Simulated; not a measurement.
Computed results, one entry a study.

### CrSi2P4 monolayer in a perpendicular field

The cell holds 7 atoms: 4 P, 2 Si and 1 Cr. Cell: a = 3.367 Å, b = 3.367 Å, c = 27.259 Å, α = 90.0°, β = 90.0°, γ = 120.0°. Vacuum lies along c.

```xyz
7
Lattice="3.3670 0.0000 0.0000 -1.6835 2.9159 0.0000 0.0000 0.0000 27.2586" Properties=species:S:1:pos:R:3
P     0.0000    0.0000    9.0000
Si    0.0000    1.9439   10.0680
P     0.0000    1.9439   12.3156
Cr    0.0000    0.0000   13.6293
P     0.0000    1.9439   14.9431
Si    0.0000    1.9439   17.1907
P     0.0000    0.0000   18.2586
```

- method: plane-wave DFT, PBE-D3(BJ), built-in PAW (set soft_1); PAW set soft_1 (and 1 further level or step)
- program: unnamed code
- settings of one run: cutoff 420 eV, 18×18×1 k-mesh, smearing width 0.02585 eV, 1 layers, stack CrSi2P4 monolayer, PAW set soft 1
- cost: 4 runs, 8.1 min in all on 2 threads of Arm Neoverse V1, shared host (the runs of this entry)
- notes: The program’s warnings: xc potential rough in thin density. Semilocal functionals give gaps that are too small, and excitons are not included. The first relaxation ran with spin and lost its moment, and the later runs have none; other magnetic states were not tried. The outer anions sit over the metal atoms, one of several polytypes of such layers and not the lowest for every compound.
- gap without field: 0.423 eV
- ionisation energy, upper face: 5.42 eV
- electron affinity, upper face: 5.00 eV
- equivalent conductor thickness, atoms held: 11.2 Å

The induced dipole equals that of a perfect conductor 11.17 Å thick, while the outer atoms lie 9.26 Å apart; an out-of-plane ε follows only once a thickness t is chosen, by 1 − 1/ε = 11.17 Å / t. The gap stays within 0.01 eV of 0.42 eV over the fields run, up to 0.1 V/Å in size.

[Logs are printed without paths, hosts, clocks, repeated set-up lines and the standing remarks that a program may print on its own settings, such as how far it seeks lower states.]

[Hosts, paths, dates, database ids (printed as entryN), source tags and the programs' standing remarks are cut or masked in the printed files.]

[Maps of the electrostatic potential energy from the program leave out the sawtooth potential of an applied field or a dipole correction, so their vacuum need not be flat; planar profiles and work functions include it.]
